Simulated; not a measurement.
# 5-layer 1T-BiSBr (AA) in a perpendicular field, part 3 of 3

Aim: how the 5-layer 1T-BiSBr (AA) screens a field along its normal, and what the field does to its bands. A positive field points along +c.

Plane-wave DFT, PBE-D3(BJ), built-in PAW.

So far, gap along the path (eV): step 3 (single point, field 0, start network) 1.57; step 4 (field 0.1 V/Å) 1.52; step 5 (field -0.1 V/Å) 1.18; step 6 (field 0.5 V/Å) 0.0862; step 7 (field -0.3 V/Å) 0.334.

## (8) Response, atoms held

This step: plane-wave DFT, PBE-D3(BJ), built-in PAW; response to a field along the normal, atoms held.

The dipoles give the slope, and the difference of two potentials shows where the field is screened.

This step gave:

```
equivalent conductor thickness p/(ε₀AE) : 25.40 Å
distance between the outer atoms        : 28.26 Å
```

The dipole of the cell by applied field:

```
applied field (V/Å)  dipole of the cell (e·Å)
             -0.300                    -0.581
             -0.100                    -0.180
              0.000                    0.0195
              0.100                     0.219
              0.500                      1.04
```

Local field over the applied field, running mean. From the potentials at -0.1 and 0.1 V/Å; running mean over 2.5 Å. Table of local field over applied field by z:

```
z (Å)  local field over applied field
    5                           0.998
    6                           0.979
    7                           0.848
    8                           0.534
    9                           0.221
   10                          0.0890
   11                          0.0602
   12                           0.114
   13                           0.291
   14                           0.346
   15                           0.223
   16                          0.0944
   17                          0.0549
   18                          0.0883
   19                           0.250
   20                           0.348
   21                           0.258
   22                           0.112
   23                          0.0581
   24                          0.0724
   25                           0.208
   26                           0.345
   27                           0.291
   28                           0.133
   29                          0.0650
   30                          0.0629
   31                           0.169
   32                           0.335
   33                           0.321
   34                           0.165
   35                          0.0767
   36                          0.0591
   37                           0.146
   38                           0.449
   39                           0.783
   40                           0.961
   41                           0.996
```

The induced electron density oscillates, so the rows of the table below give means over windows of 3.18 Å about each position, cut where the curve ends. Its maxima inside the range that stand out by 2 % of the span (Å: e/Å³ per V/Å): 8.0: 0.00345, 11.1: 8.0e-4, 14.5: 0.00242, 17.5: 6.6e-4, 20.7: 0.00241, 23.6: 7.5e-4, 26.9: 0.00241, 29.8: 7.5e-4, 33.1: 0.00243, 36.0: 8.2e-4. Its minima: 10.0: -3.7e-4, 13.2: -0.00227, 16.2: -2.8e-4, 19.4: -0.00224, 22.4: -2.8e-4, 25.6: -0.00224, 28.6: -2.8e-4, 31.8: -0.00226, 34.8: -3.2e-4, 38.2: -0.00337.

Electrons, planar mean, per unit field. The induced electron density by z; means over each step:

```
z (Å)  induced electron density (e/Å³ per V/Å)
 5.64                                   1.9e-4
 8.82                                  0.00137
12.00                                  -7.0e-4
15.18                                   7.2e-4
18.36                                  -7.4e-4
21.54                                   7.5e-4
24.72                                  -7.4e-4
27.90                                   7.6e-4
31.08                                  -7.3e-4
34.26                                   7.5e-4
37.44                                 -0.00142
40.62                                  -2.4e-4
```

The smaller of the gaps on the path and on the k-mesh, counted as 0 under 0.03 eV. The gap by applied field:

```
applied field (V/Å)  gap (eV)
             -0.300     0.334
             -0.100      1.18
              0.000      1.57
              0.100      1.52
              0.500    0.0862
```

By hand: between -0.1 and 0.1 V/Å the dipole changes by 0.3994 e·Å, a slope of 1.997 e·Å²/V. A perfect conductor of thickness t has p = ε₀AEt, so t = 180.95 × 1.997 / 14.226 = 25.40 Å (e/ε₀ = 180.95 V·Å, A in Å²).

The induced dipole is that of a conductor 25.40 Å thick.

## (9) Varying the input

This step: plane-wave DFT, PBE-D3(BJ), built-in PAW.

A run with a changed input: it repeats the earlier run at 0.1 V/Å with scf.algorithm to density_mixing, basis.ecutwfc to 33.1 Ry, scf.mixing.algorithm to anderson, scf.mixing.beta to 0.1 and scf.mixing.ndim to 4.

The input, input.yaml:

```yaml
crystal:
  lattice:
    - [4.0529588258, 0.0, 0.0]
    - [-2.0264794129, 3.5099653036, 0.0]
    - [0.0, 0.0, 46.2554372673]
  atoms:
    - { symbol: Br, position: [0.6666666667, 0.3333333333, 0.1945717202] }
    - { symbol: Bi, position: [0.0, 0.0, 0.2370632131] }
    - { symbol: S, position: [0.3333333333, 0.6666666667, 0.2675871567] }
    - { symbol: Br, position: [0.6666666667, 0.3333333333, 0.3292960636] }
    - { symbol: Bi, position: [0.0, 0.0, 0.3716460035] }
    - { symbol: S, position: [0.3333333333, 0.6666666667, 0.4021193003] }
    - { symbol: Br, position: [0.6666666667, 0.3333333333, 0.4636185383] }
    - { symbol: Bi, position: [0.0, 0.0, 0.5059607395] }
    - { symbol: S, position: [0.3333333333, 0.6666666667, 0.5364321801] }
    - { symbol: Br, position: [0.6666666667, 0.3333333333, 0.5979380297] }
    - { symbol: Bi, position: [0.0, 0.0, 0.6402827254] }
    - { symbol: S, position: [0.3333333333, 0.6666666667, 0.6707581839] }
    - { symbol: Br, position: [0.6666666667, 0.3333333333, 0.7324696983] }
    - { symbol: Bi, position: [0.0, 0.0, 0.7748482344] }
    - { symbol: S, position: [0.3333333333, 0.6666666667, 0.8054282798] }
kpoints:
  mp_grid: { grid: [12, 12, 1] }
  band_path:
    path: [[0, 0, 0], [0.5, 0, 0], [0.33333333, 0.33333333, 0], [0, 0, 0]]
    npoints: 16
hamiltonian:
  xc: pbe
  dispersion: d3bj
scf:
  occupations: { method: fermi_dirac, width: 0.02585 }
  convergence: { dr2_threshold: 1.0e-10 }
  algorithm: density_mixing
  mixing: { algorithm: anderson, beta: 0.1, ndim: 4 }
efield:
  axis: 3
  dipole_correction: true
  ramp_position: 0.97
  ramp_width: 0.06
  amplitude: 0.1
output:
  write_potential: true
  write_density: true
  volumetric_format: npy
basis:
  ecutwfc: "33.1 Ry"
```

The run is started by

```
> dft run input.yaml --threads 4 --pin off --max-ram 12288MiB --backend cpu --events-out ev --progress --plain --runs-dir out
```

Numbers of over 12 decimals in the logs are rounded to 6 here.

Output:

```text
[...]
Crystal: 15 atoms, lattice volume = 658.018 Å³
Basis set: ecut = 450.348442 eV, 14051 PW (Γ)
Bands: 85, of which v1, the nominal top of the filled ones, is band 70 counted from 1 (69 counted from 0)
Symmetry: 6 space group operations
[...]
k-points: 19 of 144 (time reversal used)
[...]
SCF iter   1: F=—  HF=-80424.977540 eV  |F-HF|=—  |Δ(HF+E_count)|=         —  Δρ=2.93e-2  dr2=1.49e1  ethr=3.10e-3  p=0.236 e·Å  D=6.50e-2 V/Å  ΔV_dip=-3.01 eV  dr2_dipole=2.87e-1  V_vac-E_F(+/−)=6.06/4.78 eV  ⟨swp⟩=8.8  Hψ=7545  notcnv=0  defer=3
[...]
SCF iter  30: F=-80421.328957 eV  HF=-80421.328957 eV  |F-HF|=2.91e-11  |Δ(HF+E_count)|=  1.46e-11  Δρ=1.20e-7  dr2=7.86e-11  ethr=1.00e-12  p=0.219 e·Å  D=6.03e-2 V/Å  ΔV_dip=-2.79 eV  dr2_dipole=2.67e-13  V_vac-E_F(+/−)=6.33/4.84 eV  ⟨swp⟩=10.8  Hψ=5570  notcnv=0
SCF 1 converged in 30 iterations: F = -80421.328957 eV  dr2 = 7.86e-11
[...]
SCF converged after 30 iterations
Stability not checked: this state was not tested for a lower state beside it, because the mixer in use, unlike msr1, does not test its closes by its own steps (another_mixer; see scf.mixing.algorithm and scf.lower_state_search)
Free energy (F): -80421.328957 eV
[...]
Internal energy: -80421.328957 eV  (E = F + TS)
E sigma→0 (E₀):  -80421.328957 eV
Fermi energy:    2.359850 eV
Dipole field:    D = 0.060252 V/Å  (p = 0.219104 e·Å, saw-weighted, corrected)
Work function:   not extracted (applied field tilts the vacuum); planar V_es + V_field profile in the machine report
[...]
--- Band table (eV; the first three rows and the last of 19) ---
  k-point 0: bands = [... 66 lower, 1.0381, 1.1956, 1.3448, 1.4748, 3.0883, 3.2185, 3.2931, 3.3619, ... 11 higher]
  k-point 1: bands = [... 66 lower, 1.2324, 1.3528, 1.4600, 1.5621, 3.3388, 3.4256, 3.4957, 3.5664, ... 11 higher]
  k-point 2: bands = [... 66 lower, 1.3205, 1.3868, 1.4524, 1.5457, 3.6307, 3.7445, 3.8485, 3.9493, ... 11 higher]
  k-point 18: bands = [... 66 lower, 0.8531, 1.0378, 1.2130, 1.3655, 4.6340, 4.8360, 4.9880, 5.0877, ... 11 higher]
```

Elapsed: 97 s, on 4 threads of AMD EPYC 7R13 (Zen 3), shared host; peak memory 2.7 GiB.

Numbers from this step:

| Property | Result |
| --- | --- |
| gap on the k-mesh | 1.526 eV |
| dipole along the normal | 0.2191 e·Å |
| gap along the path | 1.521 eV |
| smallest direct gap along the path | 1.614 eV |
| gap, the smaller of path and mesh | 1.521 eV |

Electronic bands along the path, in eV, zero at the Fermi level of the run, which the smearing sets inside the gap:

```
  point  band 67  band 68  band 69  band 70  band 71  band 72  band 73  band 74
      Γ    -1.32    -1.16    -1.02    -0.89     0.73     0.86     0.93     1.00
halfway    -1.30    -1.16    -1.02    -0.90     1.34     1.49     1.65     1.81
      M    -1.78    -1.70    -1.47    -1.28     1.44     1.58     1.72     1.85
halfway    -1.40    -1.34    -1.28    -1.27     2.19     2.21     2.26     2.31
      K    -1.51    -1.32    -1.15    -0.99     2.27     2.48     2.63     2.73
halfway    -1.11    -1.06    -1.01    -0.94     1.95     2.03     2.09     2.15
      Γ    -1.32    -1.16    -1.02    -0.89     0.73     0.86     0.93     1.00
```

```
                               quantity  this run  earlier run  difference
          dipole along the normal (e·Å)    0.2191       0.2191      1.3e-5
                gap along the path (eV)     1.521        1.521      3.9e-5
smallest direct gap along the path (eV)     1.614        1.613      2.2e-5
                 gap on the k-mesh (eV)     1.526        1.526      3.4e-5
```

Nothing in the table moves by 0.01 in its unit (for the dipole 0.5 % and 5e-5 e·Å). The run took 30 SCF cycles against 33.

The path shows an indirect gap of 1.52 eV (valence top between K and Γ, conduction bottom at Γ). The least direct gap is 1.61 eV.

## (10) Outcome

```
gap without field                          : 1.57 eV
ionisation energy, upper face              : 6.27 eV
electron affinity, upper face              : 4.71 eV
step between the vacuum levels             : -0.248 eV
equivalent conductor thickness, atoms held : 25.4 Å
```

**Reading.** The induced dipole equals that of a perfect conductor 25.40 Å thick, while the outer atoms lie 28.26 Å apart; an out-of-plane ε follows only once a thickness t is chosen, by 1 − 1/ε = 25.40 Å / t. The two faces differ: the vacuum level above lies 0.25 eV lower than the one below. The gap goes from 1.57 eV to 0.09 eV at 0.5 V/Å. With the field reversed the gap is 0.33 eV at -0.3 V/Å. Semilocal functionals give gaps that are too small, and excitons are not included. Spin-orbit coupling is left out, which matters for the bands of elements this heavy.

[Logs are printed without paths, hosts, clocks, repeated set-up lines and the standing remarks that a program may print on its own settings, such as how far it seeks lower states.]

[Hosts, paths, dates, database ids (printed as entryN), source tags and the programs' standing remarks are cut or masked in the printed files.]

[Maps of the electrostatic potential energy from the program leave out the sawtooth potential of an applied field or a dipole correction, so their vacuum need not be flat; planar profiles and work functions include it.]
